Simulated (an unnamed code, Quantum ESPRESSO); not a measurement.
# 1T-SnSTe, 1 layer: simulated STM images, part 4 of 5

What would a tunnelling microscope show on 1T-SnSTe, 1 layer at either bias?

Quantum ESPRESSO 7.5; plane-wave DFT, PBE, GBRV ultrasoft pseudopotentials; geometry and cross-check by the unnamed code with PAW datasets.

So far. Step 2 (Relaxation with the unnamed code): The relaxation lowers the energy by 887 meV an atom. Step 4 (Electrostatic potential): The vacuum slopes by 57 meV/Å, alike on both sides: the field of the images of an uncorrected polar slab, so these levels are no clean work functions.

## Step 10: The same in the unnamed code

A second code with its own PAW datasets, on the same atoms.

Level of this step: plane-wave DFT, PBE, unnamed-code PAW (unnamed code).

The input, input.yaml:

```yaml
crystal:
  lattice:
    - [3.7422765, 0.0, 0.0]
    - [-1.87113825, 3.240906517, 0.0]
    - [0.0, 0.0, 18.4305228475]
  atoms:
    - { symbol: Te, position: [0.6666666667, 0.3333333333, 0.4069117533] }
    - { symbol: Sn, position: [0.0, 0.0, 0.5155735626] }
    - { symbol: S, position: [0.3333333333, 0.6666666667, 0.5949224503] }
kpoints:
  mp_grid: { grid: [18, 18, 1] }
hamiltonian:
  xc: pbe
scf:
  occupations: { method: fermi_dirac, width: 0.05 }
  convergence: { dr2_threshold: 1.0e-08 }
output:
  band_densities:
    - { e_range: [-1.0, 0.0] }
    - { e_range: [0.0, 1.0] }
    - { e_range: [-0.3, 0.0] }
    - { e_range: [0.0, 2.2] }
  write_potential: true
  write_density: true
  volumetric_format: npy
```

On the command line:

```console
$ dft run input.yaml --threads 2 --pin off --max-ram 4096MiB --backend cpu --events-out ev --progress --plain --runs-dir out
```

Numbers of over 12 decimals in the logs are rounded to 6 here.

The program printed:

```text
[...]
Crystal: 3 atoms, lattice volume = 223.532 Å³
Basis set: ecut = 420 eV, 4369 PW (Γ)
Bands: 22, of which v1, the nominal top of the filled ones, is band 18 counted from 1 (17 counted from 0)
Symmetry: 6 space group operations
[...]
k-points: 37 of 324 (time reversal used)
[...]
SCF iter   1: F=—  HF=-13906.594526 eV  |F-HF|=—  |Δ(HF+E_count)|=         —  Δρ=1.49e-3  dr2=1.34e-2  ethr=1.77e-3  ⟨swp⟩=8.6  Hψ=4771  notcnv=0
[...]
SCF iter   7: F=-13906.594409 eV  HF=-13906.594409 eV  |F-HF|=1.70e-9  |Δ(HF+E_count)|=   4.16e-8  Δρ=1.75e-6  dr2=8.29e-9  ethr=2.78e-11  ⟨swp⟩=3.0  Hψ=2976  notcnv=0
SCF 1 converged in 7 iterations: F = -13906.594409 eV  dr2 = 8.29e-9
[...]
WARN: The output density's exchange-correlation potential varies sharply where the density is thin. Do not read a vacuum level from v_tot or v_xc, or from such a field of the output density. On a cell that repeats whose density bears no net charge and no dipole along the vacuum's axis use v_es (v_loc + v_h of the components); under efield.dipole_correction with no amplitude use v_es + v_field, which holds any externa [...]
SCF converged after 7 iterations
Free energy (F): -13906.594409 eV
[...]
Internal energy: -13906.584613 eV  (E = F + TS)
E sigma→0 (E₀):  -13906.589511 eV
Entropy (-TS):   -0.009797 eV (-3.266 meV/atom)
Fermi energy:    0.042597 eV
[...]
--- Band table (eV; the first three rows and the last of 37) ---
  k-point 0: bands = [... 14 lower, -1.8872, -1.8872, 0.5817, 0.5817, 0.6236, 3.1620, 3.8951, 3.8951]
  k-point 1: bands = [... 14 lower, -2.1057, -1.9336, 0.1962, 0.5253, 0.8338, 3.3331, 3.7445, 3.9663]
  k-point 2: bands = [... 14 lower, -2.4815, -2.0627, -0.5351, 0.3751, 1.1238, 3.2681, 3.8448, 4.1463]
  k-point 36: bands = [... 14 lower, -4.3057, -4.2822, -2.2784, -1.6962, 0.2445, 3.3795, 3.8313, 4.9366]
--- Band densities, each state counted as filled ---
  window                                       electrons  max residual (eV)  cut levels
  e_range: [-1, 0]                              1.148148             1.9e-5           0
  e_range: [0, 1]                               1.623457             4.5e-4           0
  e_range: [-0.3, 0]                            0.370370             1.9e-5           0
  e_range: [0, 2.2]                             2.030864             4.7e-4           0
```

The job ended after 9.3 s (2 threads of AMD EPYC 7R43, shared host; peak memory 0.61 GiB).

Read from the output:

- free energy: -13906.5944 eV
- energy at zero smearing: -13906.5895 eV
- smearing term TS: 0.009797 eV
- Fermi energy: 0.04260 eV
- corrugation, -1 to 0 eV, current set at 2.5 Å: 0.5478 Å
- corrugation, -1 to 0 eV, current set at 3.5 Å: 0.3245 Å
- decay constant κ of the states from -1 to 0 eV (the density falls as exp(−2κz)): 1.365 Å⁻¹
- apparent barrier height (κ/0.512)², -1 to 0 eV: 7.096 eV
- corrugation, 0 to 1 eV, current set at 2.5 Å: 0.3466 Å
- corrugation, 0 to 1 eV, current set at 3.5 Å: 0.1956 Å
- decay constant κ of the states from 0 to 1 eV (the density falls as exp(−2κz)): 1.191 Å⁻¹
- apparent barrier height (κ/0.512)², 0 to 1 eV: 5.405 eV
- corrugation, -0.3 to 0 eV, current set at 2.5 Å: 0.8117 Å
- corrugation, -0.3 to 0 eV, current set at 3.5 Å: 0.5221 Å

Tip height over the top atom over a1 and a2. Window -1 to 0 eV about the Fermi level; constant current, set by the mean density at 2.5 Å.

Values in Å, 12 rows by 16 columns, each cell a mean:
```
2.16 2.23 2.33 2.42 2.49 2.54 2.58 2.59 2.59 2.57 2.52 2.47 2.39 2.29 2.20 2.14
2.28 2.36 2.44 2.51 2.56 2.59 2.61 2.62 2.60 2.57 2.52 2.46 2.39 2.30 2.24 2.23
2.40 2.46 2.52 2.58 2.61 2.63 2.64 2.63 2.61 2.57 2.52 2.47 2.40 2.34 2.32 2.34
2.49 2.54 2.58 2.62 2.64 2.64 2.64 2.63 2.61 2.57 2.52 2.48 2.43 2.40 2.40 2.44
2.55 2.59 2.61 2.63 2.64 2.64 2.63 2.62 2.60 2.56 2.52 2.49 2.46 2.45 2.48 2.51
2.58 2.60 2.61 2.62 2.62 2.62 2.61 2.60 2.57 2.55 2.52 2.49 2.48 2.49 2.52 2.55
2.56 2.57 2.58 2.58 2.58 2.58 2.57 2.56 2.54 2.52 2.51 2.50 2.50 2.51 2.53 2.55
2.52 2.52 2.52 2.52 2.52 2.52 2.52 2.52 2.51 2.50 2.50 2.50 2.50 2.51 2.51 2.52
2.44 2.43 2.43 2.43 2.44 2.46 2.47 2.48 2.49 2.50 2.50 2.50 2.49 2.48 2.47 2.45
2.33 2.31 2.32 2.34 2.38 2.41 2.45 2.48 2.50 2.51 2.51 2.49 2.47 2.43 2.40 2.36
2.20 2.20 2.23 2.29 2.36 2.42 2.47 2.51 2.53 2.53 2.52 2.49 2.44 2.37 2.31 2.24
2.11 2.15 2.23 2.33 2.41 2.48 2.52 2.55 2.56 2.55 2.52 2.48 2.41 2.32 2.23 2.15
```
Columns: a1 from 0 to 0.963; rows upwards: a2 from 0 to 0.963.

Tip height over the top atom over a1 and a2. Window -1 to 0 eV about the Fermi level; constant current, set by the mean density at 3.5 Å.

Values in Å, 12 rows by 16 columns, each cell a mean:
```
3.29 3.33 3.38 3.44 3.48 3.52 3.55 3.56 3.55 3.54 3.51 3.47 3.41 3.36 3.31 3.28
3.35 3.39 3.44 3.49 3.53 3.55 3.57 3.57 3.56 3.54 3.50 3.46 3.41 3.36 3.33 3.33
3.43 3.46 3.50 3.53 3.56 3.57 3.58 3.57 3.56 3.53 3.50 3.46 3.43 3.40 3.39 3.40
3.49 3.52 3.54 3.56 3.58 3.58 3.58 3.57 3.56 3.54 3.51 3.48 3.46 3.45 3.45 3.46
3.53 3.55 3.57 3.58 3.58 3.58 3.58 3.57 3.56 3.54 3.52 3.51 3.50 3.50 3.50 3.52
3.55 3.56 3.56 3.57 3.57 3.57 3.56 3.56 3.55 3.54 3.53 3.53 3.53 3.53 3.53 3.54
3.54 3.54 3.54 3.54 3.54 3.54 3.54 3.55 3.55 3.55 3.54 3.54 3.54 3.54 3.54 3.54
3.51 3.50 3.50 3.50 3.50 3.51 3.52 3.53 3.54 3.55 3.55 3.55 3.55 3.54 3.53 3.52
3.45 3.44 3.44 3.44 3.46 3.48 3.50 3.52 3.54 3.55 3.55 3.54 3.53 3.52 3.50 3.47
3.38 3.37 3.37 3.39 3.42 3.46 3.49 3.52 3.54 3.55 3.54 3.53 3.51 3.48 3.44 3.41
3.31 3.31 3.33 3.37 3.42 3.46 3.50 3.53 3.54 3.54 3.53 3.51 3.48 3.43 3.38 3.34
3.27 3.29 3.33 3.39 3.44 3.49 3.52 3.54 3.55 3.54 3.52 3.49 3.44 3.38 3.33 3.29
```
Columns: a1 from 0 to 0.963; rows upwards: a2 from 0 to 0.963.

## Step 11: Ground state, with conv_thr = 1e-10 and nosym = True

A sensitivity test on the input.

Level of this step: plane-wave DFT, PBE, GBRV ultrasoft pseudopotentials (Quantum ESPRESSO 7.5).

The input, scf.w0.in:

```
&control
  prefix = 'scf.w0'
  outdir = './out'
  pseudo_dir = './pseudo'
  calculation = 'scf'
  tprnfor = .true.
/
&system
  ibrav = 0
  nat = 3
  ntyp = 3
  ecutwfc = 40
  ecutrho = 200
  occupations = 'smearing'
  smearing = 'gaussian'
  degauss = 0.01
  nosym = .true.
/
&electrons
  conv_thr = 1e-10
  mixing_beta = 0.4
  electron_maxstep = 120
  mixing_mode = 'local-TF'
/
ATOMIC_SPECIES
  Te  127.6000  te_pbe_v1.uspp.F.UPF
  Sn  118.7100  sn_pbe_v1.4.uspp.F.UPF
  S   32.0600  s_pbe_v1.4.uspp.F.UPF
CELL_PARAMETERS angstrom
  3.74227650000836 0.00000000000000 0.00000000000000
  -1.87113825000418 3.24090651699276 0.00000000000000
  0.00000000000000 0.00000000000000 18.43052284750000
ATOMIC_POSITIONS crystal
  Te  0.666666666667 0.333333333333 0.406911753278
  Sn  -0.000000000000 0.000000000000 0.515573562593
  S   0.333333333333 0.666666666667 0.594922450329
K_POINTS automatic
  12 12 1 0 0 0
```

On the command line:

```console
$ OMP_NUM_THREADS=1 mpirun -n 2 pw.x -nk 2 -in scf.w0.in > scf.w0.out
```

The program printed:

```text
[banner, memory and clock lines left out]
Program PWSCF v.7.5 starts
[citation notice left out]

[...]
bravais-lattice index     =            0
     lattice parameter (alat)  =       7.0719  a.u.
     unit-cell volume          =    1508.4698 (a.u.)^3
     number of atoms/cell      =            3
     number of atomic types    =            3
     number of electrons       =        26.00
     number of Kohn-Sham states=           17
     kinetic-energy cutoff     =      40.0000  Ry
     charge density cutoff     =     200.0000  Ry
     scf convergence threshold =      1.0E-10
     mixing beta               =       0.4000
     number of iterations used =            8  local-TF  mixing
     Exchange-correlation=  SLA  PW   PBX  PBC
                           (   1   4   3   4   0   0   0)

[...]
PseudoPot. # 1 for Te read from file:
     ./pseudo/te_pbe_v1.uspp.F.UPF
     Pseudo is Ultrasoft + core correction, Zval =  6.0
     Generated by new atomic code, or converted to UPF format
     Using radial grid of  891 points,  5 beta functions with:
                l(1) =   0
                l(2) =   0
                l(3) =   1
                l(4) =   1
                l(5) =   2
     Q(r) pseudized with  6 coefficients,  rinner =    1.800   1.800   1.800
                                                       1.800   1.800

     PseudoPot. # 2 for Sn read from file:
     ./pseudo/sn_pbe_v1.4.uspp.F.UPF
     Pseudo is Ultrasoft + core correction, Zval = 14.0
     Generated by new atomic code, or converted to UPF format
     Using radial grid of  891 points,  6 beta functions with:
                l(1) =   0
                l(2) =   0
                l(3) =   1
                l(4) =   1
                l(5) =   2
                l(6) =   2
     Q(r) pseudized with  8 coefficients,  rinner =    1.350   1.350   1.350
                                                       1.350   1.350

     PseudoPot. # 3 for S  read from file:
     ./pseudo/s_pbe_v1.4.uspp.F.UPF
     Pseudo is Ultrasoft + core correction, Zval =  6.0
     Generated by new atomic code, or converted to UPF format
     Using radial grid of  907 points,  6 beta functions with:
                l(1) =   0
                l(2) =   0
                l(3) =   1
                l(4) =   1
                l(5) =   2
                l(6) =   2
     Q(r) pseudized with  8 coefficients,  rinner =    1.300   1.300   1.300
                                                       1.300   1.300

     atomic species   valence    mass     pseudopotential
     Te                6.00   127.60000     Te( 1.00)
     Sn               14.00   118.71000     Sn( 1.00)
     S                 6.00    32.06000     S ( 1.00)

     No symmetry found

[...]
number of k points=    74  Gaussian smearing, width (Ry)=  0.0100
[...]
Dense  grid:    71965 G-vectors     FFT dimensions: (  32,  32, 160)

     Smooth grid:    51603 G-vectors     FFT dimensions: (  30,  30, 144)

     Initial potential from superposition of free atoms

     starting charge      24.9997, renormalised to      26.0000

     negative rho (up, down):  1.497E-04 0.000E+00
     Starting wfcs are   17 randomized atomic wfcs

     Self-consistent Calculation

     iteration #  1     ecut=    40.00 Ry     beta= 0.40
     Davidson diagonalization with overlap
     ethr =  1.00E-02,  avg # of iterations =  3.0

     negative rho (up, down):  2.068E-05 0.000E+00

     total energy              =    -209.94716961 Ry
     estimated scf accuracy    <       0.50387064 Ry

     iteration #  2     ecut=    40.00 Ry     beta= 0.40
[...]
negative rho (up, down):  1.161E-03 0.000E+00

[...]
total energy              =    -209.80303877 Ry
     estimated scf accuracy    <       0.27762518 Ry

     iteration #  3     ecut=    40.00 Ry     beta= 0.40
[...]
negative rho (up, down):  1.606E-03 0.000E+00

[...]
total energy              =    -209.86202019 Ry
     estimated scf accuracy    <       0.01005657 Ry

     iteration #  4     ecut=    40.00 Ry     beta= 0.40
[...]
negative rho (up, down):  1.973E-03 0.000E+00

[...]
total energy              =    -209.86218351 Ry
     estimated scf accuracy    <       0.00504784 Ry

     iteration #  5     ecut=    40.00 Ry     beta= 0.40
[...]
negative rho (up, down):  1.643E-03 0.000E+00

[...]
total energy              =    -209.86186152 Ry
     estimated scf accuracy    <       0.00310718 Ry

     iteration #  6     ecut=    40.00 Ry     beta= 0.40
[...]
negative rho (up, down):  5.072E-04 0.000E+00

[...]
total energy              =    -209.86156205 Ry
     estimated scf accuracy    <       0.00170622 Ry

[...]
iteration # 16     ecut=    40.00 Ry     beta= 0.40
[...]
negative rho (up, down):  4.706E-05 0.000E+00

[...]
total energy              =    -209.86197032 Ry
     estimated scf accuracy    <       0.00000001 Ry

     iteration # 17     ecut=    40.00 Ry     beta= 0.40
[...]
negative rho (up, down):  4.602E-05 0.000E+00

[...]
total energy              =    -209.86197034 Ry
     estimated scf accuracy    <          1.9E-09 Ry

     iteration # 18     ecut=    40.00 Ry     beta= 0.40
[...]
negative rho (up, down):  4.407E-05 0.000E+00

[...]
total energy              =    -209.86197034 Ry
     estimated scf accuracy    <          2.5E-09 Ry

     iteration # 19     ecut=    40.00 Ry     beta= 0.40
[...]
negative rho (up, down):  4.435E-05 0.000E+00

[...]
End of self-consistent calculation

          k = 0.0000 0.0000 0.0000 (  6401 PWs)   bands (ev):

   -22.3629 -22.3629 -22.3192 -22.3033 -22.3033 -14.5671 -12.5754  -7.1334
    -2.9910  -2.2975  -2.2975   0.1880   0.1880   0.2089   2.7703   3.4972
     3.4972

          k = 0.0000 0.0962 0.0000 (  6389 PWs)   bands (ev):

   -22.3651 -22.3593 -22.3169 -22.3058 -22.3036 -14.4979 -12.5038  -7.1137
    -2.9569  -2.7434  -2.3996  -0.5465   0.0642   0.5692   2.9880   3.3119
     3.6506

[...]
the Fermi energy is    -0.3690 ev

!    total energy              =    -209.86197033 Ry
     estimated scf accuracy    <          6.8E-11 Ry
     smearing contrib. (-TS)   =      -0.00075158 Ry
     internal energy E=F+TS    =    -209.86121875 Ry

     The total energy is F=E-TS. E is the sum of the following terms:
     one-electron contribution =    -711.72471035 Ry
     hartree contribution      =     363.09867376 Ry
     xc contribution           =     -65.91943957 Ry
     ewald contribution        =     204.68425741 Ry

     convergence has been achieved in  19 iterations

     negative rho (up, down):  4.435E-05 0.000E+00

     Forces acting on atoms (cartesian axes, Ry/au):

     atom    1 type  1   force =    -0.00000010    0.00000006    0.00030873
     atom    2 type  2   force =     0.00000019   -0.00000013   -0.00028531
     atom    3 type  3   force =    -0.00000010    0.00000007   -0.00002342

     Total force =     0.000421     Total SCF correction =     0.000016

[...]
```

Beside the run it was changed from:

```csv
quantity,this run,unchanged run,difference
free energy (eV),-2855.318,-2855.318,-5.4e-7
SCF iterations,19,14,
```

The free energy moves by -0.00018 meV an atom.

[end of part 4 of 5]

[Logs are printed without paths, hosts, clocks, repeated set-up lines and the standing remarks that a program may print on its own settings, such as how far it seeks lower states.]

[Hosts, paths, dates, database ids (printed as entryN), source tags and the programs' standing remarks are cut or masked in the printed files.]

[Maps of the electrostatic potential energy from the unnamed code leave out the sawtooth potential of an applied field or a dipole correction, so their vacuum need not be flat; planar profiles and work functions include it.]
